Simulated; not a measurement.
## H on Mg(0001), bridge start, 2x2 cell: work function, bands and core levels

Aim: how the adsorbate changes the work function, the valence spectrum and the core levels in H on Mg(0001), bridge start, 2x2 cell.

Program: an electronic-structure code. Level of theory: DFT, PBE, plane-wave PAW, default files, scalar-relativistic. Results are calculated unless marked as measured.

## 1. Starting point

The cell holds 4 atoms: 4 Mg. Cell: a = 3.190 Å, b = 3.190 Å, c = 22.785 Å, α = 90.0°, β = 90.0°, γ = 60.0°. It derives from Mg. Vacuum lies along c.

## 2. The clean face

The clean face is the reference for what the added atoms change.

The input, input.yaml:

```yaml
crystal:
  lattice:
    - [3.19, 0.0, 0.0]
    - [1.595, 2.7626210381, 0.0]
    - [0.0, 0.0, 22.785]
  atoms:
    - { symbol: Mg, position: [0.0, 0.0, 0.670836076] }
    - { symbol: Mg, position: [0.666666667, 0.666666667, 0.556945359] }
    - { symbol: Mg, position: [0.0, 0.0, 0.443054641] }
    - { symbol: Mg, position: [0.666666667, 0.666666667, 0.329163924] }
kpoints:
  mp_grid: { grid: [18, 18, 1] }
scf:
  occupations: { method: fermi_dirac, width: 0.05 }
  n_extra_bands: 12
hamiltonian:
  xc: pbe
  pseudopotentials: { kind: paw }
output:
  forces: true
  write_potential: true
  volumetric_format: []
  dos:
    projected: true
    de: 0.05
    e_range: [-30, 12]
    method: { smearing: { sigma: 0.1, scheme: gaussian } }
efield:
  axis: 3
  dipole_correction: true
relax:
  f_tol: 0.03
  max_steps: 50
  constraints: [{ sites: [2, 3] }]
```

The run is started by

```sh
$ dft run input.yaml --threads 8 --pin off --max-ram 20480MiB --backend cpu --events-out ev --progress --plain --runs-dir out
```

Numbers of over 12 decimals in the logs are rounded to 6 here.

What it wrote:

```text
scf.n_extra_bands = 12 over 20 filled bands (N_el = 40.0): the run solves 32 bands
Engine: dft, x86_64-unknown-linux-gnu
Pseudopotentials: kind: paw
Pseudopotential: Mg, paw, valence charge 10, recommended cutoff 420 eV (normal), Mg.paw
Functional definition: PBE
  parameter kappa = 0.804
  parameter beta = 0.066725
  exchange = pbe_x(kappa = kappa, mu = beta*pi^2/3)
  correlation = pbe_c(beta = beta)
Crystal: 4 atoms, lattice volume = 200.799 Å³
Basis set: ecut = 420 eV, 3977 PW (Γ), exchange–correlation on 48×48×320 points (8 copies of the dense FFT grid, shifted against one another)
Bands: 32, of which v1, the nominal top of the filled ones, is band 20 counted from 1 (19 counted from 0)
Symmetry: 6 space group operations
k-points: 37 of 324 (time reversal used)
Non-local potential: Mg, projectors of the file, l = 0: 3, l = 1: 2, l = 2: 1
PAW form: soft (Blöchl's): semilocal exchange-correlation on the pseudo side does not see the compensation charge
PAW one-centre angular grid: Mg, 110 points (default); XC on 64 Gauss nodes
Initial density: superposition of atomic densities (neutral atoms: chi_scale 0, normalization atom), corrected by the library's trained network
Initial wavefunctions: pseudopotential atomic-orbital guess
Functional: x = pbe(κ = 0.804, μ = 0.219515), c = pbe(β = 0.066725)
SCF iter   1: F=—  HF=-7694.609255 eV  |F-HF|=—  |Δ(HF+E_count)|=         —  Δρ=7.13e-4  dr2=4.73e-3  ethr=1.77e-3  p=0.000 e·Å  D=6.90e-14 V/Å  ΔV_dip=-0.00 eV  dr2_dipole=4.46e-8  V_vac-E_F(+/−)=3.83/3.83 eV  ⟨swp⟩=6.4  Hψ=6165  notcnv=0  defer=62
efield: sawtooth ramp at fractional position 0.9500 (placed from the atoms, in the widest stretch of the axis that holds none; the zero of the levels goes with the place), width 0.1000; the density the first Hamiltonian is built on has a dipole p = 0.000 e·Å; the dipole correction subtracts the counter field D = 6.90e-14 V/Å, which shifts the + side's vacuum level by -0.00 eV against the − side's; the planar-averaged density in the ramp window peaks in size at 5.0e-5 e/Å³
preconditioner: auto → LDOS  [metal: Δε(μ)=0.086 eV  Ē_g=7.186 eV  σ=0.050 eV  W_gap=0.35  n_scr=14 (ndim 8)  ℏωp=7.4 eV  f_vac=0.481  D(μ)=1.95/eV (n_scr^D=8)  β→1.0]
SCF iter   2: F=—  HF=-7694.609484 eV  |F-HF|=—  |Δ(HF+E_count)|=   2.28e-4  Δρ=2.75e-4  dr2=3.71e-4  ethr=1.18e-5  p=-0.000 e·Å  D=-3.93e-6 V/Å  ΔV_dip=0.00 eV  dr2_dipole=2.85e-8  V_vac-E_F(+/−)=3.79/3.79 eV  ⟨swp⟩=2.0  Hψ=1850  notcnv=0  defer=164
SCF iter   3: F=—  HF=-7694.609467 eV  |F-HF|=—  |Δ(HF+E_count)|=   1.61e-5  Δρ=1.05e-4  dr2=5.28e-5  ethr=9.26e-7  p=0.000 e·Å  D=2.18e-7 V/Å  ΔV_dip=-0.00 eV  dr2_dipole=3.44e-9  V_vac-E_F(+/−)=3.77/3.77 eV  ⟨swp⟩=3.0  Hψ=1891  notcnv=0  defer=164
iter 4 did not close the SCF: its close was put off for the readings that it lacked (scf_convergence_deferred on its scf_iter line)
SCF iter   4: F=-7694.609465 eV  HF=-7694.609464 eV  |F-HF|=4.17e-7  |Δ(HF+E_count)|=   3.18e-6  Δρ=1.62e-5  dr2=1.03e-6  ethr=1.32e-7  p=0.000 e·Å  D=8.18e-7 V/Å  ΔV_dip=-0.00 eV  dr2_dipole=2.40e-10  V_vac-E_F(+/−)=3.76/3.76 eV  ⟨swp⟩=3.0  Hψ=1864  notcnv=0  defer=164
iter 5 did not close the SCF: its close was put off for the readings that it lacked (scf_convergence_deferred on its scf_iter line)
SCF iter   5: F=-7694.609465 eV  HF=-7694.609465 eV  |F-HF|=2.46e-8  |Δ(HF+E_count)|=   7.02e-7  Δρ=4.33e-6  dr2=6.75e-8  ethr=2.57e-9  p=0.000 e·Å  D=1.79e-7 V/Å  ΔV_dip=-0.00 eV  dr2_dipole=3.47e-12  V_vac-E_F(+/−)=3.76/3.76 eV  ⟨swp⟩=2.1  Hψ=1616  notcnv=0  defer=164
SCF iter   6: F=-7694.609465 eV  HF=-7694.609465 eV  |F-HF|=2.17e-9  |Δ(HF+E_count)|=  2.56e-10  Δρ=1.92e-6  dr2=4.50e-9  ethr=1.69e-10  p=-0.000 e·Å  D=-4.77e-9 V/Å  ΔV_dip=0.00 eV  dr2_dipole=1.78e-12  V_vac-E_F(+/−)=3.76/3.76 eV  ⟨swp⟩=11.4  Hψ=7279  notcnv=0
SCF 1 converged in 6 iterations: F = -7694.609465 eV  dr2 = 4.50e-9
  greatest PAW one-centre occupation: 1.000 electrons in one spin orbital (limit 2), on the Mg atom at site 1 (counted from 0), in its partial waves of l = 0
relax step   1: F+E_penalty+E_count = -7694.60946500 eV  Δ(F+E_penalty+E_count) = +0.000e0 eV  max|allowed force component| = 4.974e-2 eV/Å  Δτ_max = 0.0000 Å  (6 SCF iters, dr2 threshold 2.25e-5 eV, accepted)
Initial density: handed on by an earlier stage of this run
Initial wavefunctions: those handed on with the density
iter 1 solved again at ethr=6.86e-6 eV; its pass at ethr=3.10e-3 eV (dr2=2.74e-3 eV) is discarded
SCF iter   1: F=—  HF=-7694.610401 eV  |F-HF|=—  |Δ(HF+E_count)|=         —  Δρ=2.56e-4  dr2=9.58e-4  ethr=6.86e-6  p=0.000 e·Å  D=2.41e-7 V/Å  ΔV_dip=-0.00 eV  dr2_dipole=1.75e-5  V_vac-E_F(+/−)=3.76/3.76 eV  ⟨swp⟩=2.4  Hψ=3967  notcnv=0  defer=173
efield: sawtooth ramp at fractional position 0.9500 (handed on by an earlier solve), width 0.1000; the density the first Hamiltonian is built on has a dipole p = 0.000 e·Å; the dipole correction subtracts the counter field D = 2.41e-7 V/Å, which shifts the + side's vacuum level by -0.00 eV against the − side's; the planar-averaged density in the ramp window peaks in size at 6.9e-6 e/Å³
preconditioner: auto → LDOS  [metal: Δε(μ)=0.022 eV  Ē_g=7.142 eV  σ=0.050 eV  W_gap=0.11  n_scr=14 (ndim 8)  ℏωp=7.4 eV  f_vac=0.478  D(μ)=2.05/eV (n_scr^D=8)  β→1.0]
SCF iter   2: F=—  HF=-7694.610331 eV  |F-HF|=—  |Δ(HF+E_count)|=   7.02e-5  Δρ=9.33e-5  dr2=1.14e-4  ethr=2.39e-6  p=-0.000 e·Å  D=-1.39e-4 V/Å  ΔV_dip=0.00 eV  dr2_dipole=2.04e-5  V_vac-E_F(+/−)=3.76/3.76 eV  ⟨swp⟩=1.8  Hψ=1146  notcnv=0  defer=173
SCF iter   3: F=—  HF=-7694.610330 eV  |F-HF|=—  |Δ(HF+E_count)|=   7.92e-7  Δρ=2.59e-5  dr2=5.73e-6  ethr=2.86e-7  p=0.000 e·Å  D=5.43e-5 V/Å  ΔV_dip=-0.00 eV  dr2_dipole=2.23e-8  V_vac-E_F(+/−)=3.76/3.76 eV  ⟨swp⟩=2.0  Hψ=1203  notcnv=0  defer=173
SCF iter   4: F=—  HF=-7694.610326 eV  |F-HF|=—  |Δ(HF+E_count)|=   4.62e-6  Δρ=5.63e-6  dr2=2.49e-7  ethr=1.43e-8  p=0.000 e·Å  D=1.01e-4 V/Å  ΔV_dip=-0.00 eV  dr2_dipole=2.32e-9  V_vac-E_F(+/−)=3.76/3.76 eV  ⟨swp⟩=2.0  Hψ=1154  notcnv=0  defer=173
SCF iter   5: F=-7694.610326 eV  HF=-7694.610326 eV  |F-HF|=3.85e-9  |Δ(HF+E_count)|=   4.16e-8  Δρ=1.44e-6  dr2=7.46e-9  ethr=2.50e-10  p=0.000 e·Å  D=1.30e-4 V/Å  ΔV_dip=-0.00 eV  dr2_dipole=9.58e-10  V_vac-E_F(+/−)=3.76/3.76 eV  ⟨swp⟩=13.9  Hψ=7284  notcnv=0
SCF 2 converged in 5 iterations: F = -7694.610326 eV  dr2 = 7.46e-9
  greatest PAW one-centre occupation: 1.000 electrons in one spin orbital (limit 2), on the Mg atom at site 2 (counted from 0), in its partial waves of l = 0
relax step   2: F+E_penalty+E_count = -7694.61032568 eV  Δ(F+E_penalty+E_count) = -8.607e-4 eV  max|allowed force component| = 1.373e-2 eV/Å  Δτ_max = 0.0300 Å  (5 SCF iters, accepted)
NSCF: frozen V_eff on 37 k-points
the band table was solved once a step of the walk had ended and its energy, with any forces and stress, was formed, with the checks that follow a solve (6766 applications of the Hamiltonian). They found nothing against the state; the energy, forces and stress were not computed again (output.eigenvalues in the input reference)
WARN: The output density's exchange-correlation potential varies sharply where the density is thin. Do not read a vacuum level from v_tot or v_xc, or from such a field of the output density. On a cell that repeats whose density bears no net charge and no dipole along the vacuum's axis use v_es (v_loc + v_h of the components); under efield.dipole_correction with no amplitude use v_es + v_field, which holds any externa [...]
SCF converged after 5 iterations
Free energy (F): -7694.610326 eV
Harris-Foulkes:  -7694.610326 eV  (|F-HF|=3.85e-9)
Internal energy: -7694.593863 eV  (E = F + TS)
E sigma→0 (E₀):  -7694.602094 eV
Entropy (-TS):   -0.016463 eV (-4.116 meV/atom)
Fermi energy:    0.592899 eV
Dipole field:    D = 0.000172 V/Å  (p = 0.000190 e·Å, saw-weighted, corrected)
Work function:   Φ+ = 3.7569 eV   Φ− = 3.7608 eV
Levels:          The Fermi level and band energies are counted from a zero that moves with the ramp; work functions are not
--- Per-component energies (eV) ---
  E_band       = -1631.482534
  E_kinetic    = 297.877345
  E_local      = -25631.497654  (includes V_loc(G=0)·N_el)
  E_nonlocal   = 383.031333
  E_hartree    = 11788.987781
  E_xc         = -112.358809
  E_vxc        = -144.879235  (∫ρ·V_xc dr)
  E_paw        = -1170.506755  (= ΣΔE_a)
  E_vpaw       = -113.982694  (= ΣTr[D̂ρ^β])
  E_aug_tail   = -0.000014  (compensation charges beyond the density's cutoff)
  E_efield     = 0.000000  (sawtooth field / dipole correction)
  E_vefield    = -0.000057  (∫n·V_field dr)
  E_ewald      = 6749.872910
  E_smearing   = -0.016463  (= −TS)
  E_closure    = -0.000000  (closes the sum)
  Σ components = -7694.610326   (vs F -7694.610326, Δ=0.00e0)
--- Forces (eV/Å), atoms counted from 1 ---
  atom   1  Mg     0.00000000    -0.00000000     0.01373064
  atom   2  Mg    -0.00000000     0.00000000    -0.01101544
  atom   3  Mg     0.00000000     0.00000000     0.04485264
  atom   4  Mg    -0.00000000     0.00000000    -0.04757124
  max |Σ_I F_I| component: 3.39e-6 eV/Å
--- Band table (eV; the first three rows and the last of 37) ---
  k-point 0: bands = [... 16 lower, -6.0067, -5.2160, -3.9274, -2.1723, -0.4125, 1.7848, 3.3578, 4.3668, ... 8 higher]
  k-point 1: bands = [... 16 lower, -5.9456, -5.1553, -3.8673, -2.1125, -0.3558, 1.8422, 3.4164, 4.4257, ... 8 higher]
  k-point 2: bands = [... 16 lower, -5.7626, -4.9735, -3.6872, -1.9334, -0.1855, 2.0136, 3.5914, 4.6018, ... 8 higher]
  k-point 36: bands = [... 16 lower, 0.2973, 0.3234, 0.3321, 1.0002, 1.0056, 1.0143, 2.1722, 2.8225, ... 8 higher]
--- Relaxed structure (2 steps of the walk, 2 accepted, 0 SCFs on fresh bases) ---
  F+E_penalty+E_count = -7694.61032568 eV   max|allowed force component| = 1.373e-2 eV/Å
  atoms:
    - { symbol: Mg, position: [0, 0, 0.672154] }
    - { symbol: Mg, position: [0.666667, 0.666667, 0.557087] }
    - { symbol: Mg, position: [0.0, 0.0, 0.443054641] }
    - { symbol: Mg, position: [0.666667, 0.666667, 0.329163924] }
```

It took 2.1 s on 8 threads of Intel Xeon 6975P-C (Granite Rapids), shared host; peak memory 0.74 GiB; 15 s of CPU time.

The steps of the relaxation:

| step | energy less that of the first step (eV) | largest force component (eV/Å) |
| --- | --- | --- |
| 1 | 0.0000 | 0.0497 |
| 2 | -0.0009 | 0.0137 |

The run keeps the 6 symmetry operations that it works with, so distortions that break them were not tested.

The atoms that moved most (Å):

| atom | dx | dy | dz | length |
| --- | --- | --- | --- | --- |
| Mg1 | 0.000 | 0.000 | 0.030 | 0.030 |

The relaxed structure:

```cif
data_structure
_symmetry_space_group_name_H-M 'P 1'
_symmetry_Int_Tables_number 1
_cell_length_a 3.1900
_cell_length_b 3.1900
_cell_length_c 22.7850
_cell_angle_alpha 90.000
_cell_angle_beta 90.000
_cell_angle_gamma 60.000
_cell_volume 200.80
loop_
_atom_site_label
_atom_site_type_symbol
_atom_site_fract_x
_atom_site_fract_y
_atom_site_fract_z
_atom_site_occupancy
Mg1 Mg 0.00000 0.00000 0.67215 1
Mg2 Mg 0.66667 0.66667 0.55709 1
Mg3 Mg 0.00000 0.00000 0.44305 1
Mg4 Mg 0.66667 0.66667 0.32916 1
```

Numbers from this step:

| Quantity | Value |
| --- | --- |
| free energy | -7694.6103 eV |
| energy at zero smearing | -7694.6021 eV |
| smearing term TS | 0.01646 eV |
| Fermi energy | 0.5929 eV |
| symmetry operations | 6 |
| zero of energy | Fermi level |
| share of occupied states in no projected shell | 0.2667 of the occupied states in the window |
| DOS at the Fermi level | 2.031 states/eV/cell |
| work function, upper face | 3.757 eV |
| work function, lower face | 3.760 eV |

This run's widths, added to any smearing of the DOS itself: Gaussian 0.15 eV, Lorentzian 0.1 eV plus 0.03 an eV of depth. The intensity by binding energy, zero at the Fermi level; values in % of the maximum within 13 eV:

| binding energy (eV) | 21.2 eV | 150 eV | 900 eV | 1486.7 eV | 9251.7 eV |
| --- | --- | --- | --- | --- | --- |
| -1.0 | 1.30 | 1.50 | 1.27 | 1.24 | 1.21 |
| -0.5 | 2.47 | 3.01 | 2.38 | 2.31 | 2.22 |
| 0.0 | 29.2 | 39.8 | 27.4 | 25.9 | 24.1 |
| 0.5 | 56.3 | 75.0 | 53.1 | 50.5 | 47.3 |
| 1.0 | 75.5 | 87.0 | 73.6 | 72.0 | 70.0 |
| 1.5 | 78.7 | 82.6 | 78.0 | 77.4 | 76.7 |
| 2.0 | 94.4 | 94.9 | 94.3 | 94.2 | 94.1 |
| 2.5 | 77.9 | 76.5 | 78.1 | 78.3 | 78.5 |
| 3.0 | 77.3 | 75.3 | 77.5 | 77.8 | 78.1 |
| 3.5 | 78.7 | 75.8 | 79.2 | 79.6 | 80.0 |
| 4.0 | 71.1 | 68.1 | 71.5 | 71.9 | 72.4 |
| 4.5 | 61.7 | 58.6 | 62.3 | 62.7 | 63.2 |
| 5.0 | 52.1 | 49.0 | 52.8 | 53.2 | 53.7 |
| 5.5 | 47.2 | 44.2 | 47.8 | 48.3 | 48.8 |
| 6.0 | 28.9 | 26.7 | 29.4 | 29.7 | 30.1 |
| 6.5 | 17.6 | 16.2 | 18.0 | 18.2 | 18.5 |
| 7.0 | 3.59 | 3.35 | 3.65 | 3.68 | 3.73 |
| 7.5 | 1.64 | 1.55 | 1.66 | 1.67 | 1.69 |
| 8.0 | 1.04 | 0.991 | 1.05 | 1.06 | 1.07 |

The planar mean, electrostatic potential oscillates, so the rows of the table below give means over windows of 1 Å about each position, cut where the curve ends. Its maxima inside the range that stand out by 2 % of the span (Å: eV): 8.8: 0.937, 11.4: 0.989, 14.0: 1.01. Its minima: 7.5: -11.8, 10.1: -11.8, 12.7: -11.8, 15.4: -11.8.

From the Fermi level. The planar mean, electrostatic potential by z; means over each step:

| z (Å) | planar mean, electrostatic potential (eV) |
| --- | --- |
| 0 | 3.76 |
| 1 | 3.76 |
| 2 | 3.76 |
| 3 | 3.76 |
| 4 | 3.74 |
| 5 | 3.58 |
| 6 | 2.24 |
| 7 | -5.64 |
| 8 | -5.54 |
| 9 | -0.170 |
| 10 | -8.98 |
| 11 | -1.23 |
| 12 | -3.26 |
| 13 | -7.61 |
| 14 | 0.309 |
| 15 | -7.57 |
| 16 | -3.40 |
| 17 | 2.72 |
| 18 | 3.64 |
| 19 | 3.75 |
| 20 | 3.76 |
| 21 | 3.76 |
| 22 | 3.76 |

Recipe: projected DOS times atomic cross section and asymmetry factor (linear light, 30° from the polarisation), occupied states only, Fermi edge at 20 K, a Lorentzian width of 0.1 eV growing by 0.03 eV per eV of binding energy, and a resolution of 0.15 eV. Each atom is damped by exp[−depth/(λ cos θ)], θ = 0° from the normal, λ from the universal curve. Curves are cut 10 eV under the photon energy, above any shell that the free atom's threshold puts out of reach, or at the lower edge of the window: 8.3 eV at 21.2 eV, 8.3 eV at 150 eV, 8.3 eV at 900 eV, 8.3 eV at 1486.7 eV and 8.3 eV at 9251.7 eV. Matrix elements of the solid and inelastic losses aren't modelled, nor non-dipole terms, which matter above 3 keV.

Share of each shell in the spectrum's area (%), by photon energy:

| shell | 21.2 eV | 150 eV | 900 eV | 1486.7 eV | 9251.7 eV |
| --- | --- | --- | --- | --- | --- |
| Mg 3s | 95.6 | 87.2 | 97.1 | 98.3 | 99.8 |
| Mg 3p* | 4.4 | 12.8 | 2.9 | 1.7 | 0.2 |

Cross sections used, in Mb an electron:

| shell | 21.2 eV | 150 eV | 900 eV | 1486.7 eV | 9251.7 eV |
| --- | --- | --- | --- | --- | --- |
| Mg 3s | 0.12 | 0.016 | 5.7e-4 | 1.8e-4 | 1.4e-6 |
| Mg 3p* | 0.039 | 0.0072 | 6.3e-5 | 1.3e-5 | 1.7e-8 |

At the Fermi level the DOS is 2.03 states/eV a cell.

(Continued in part 2 of 5.)

[Logs are printed without paths, hosts, clocks, repeated set-up lines and the standing remarks that a program may print on its own settings, such as how far it seeks lower states.]

[Hosts, paths, dates, database ids (printed as entryN), source tags and the programs' standing remarks are cut or masked in the printed files.]

[Maps of the electrostatic potential energy from the program leave out the sawtooth potential of an applied field or a dipole correction, so their vacuum need not be flat; work functions include it.]
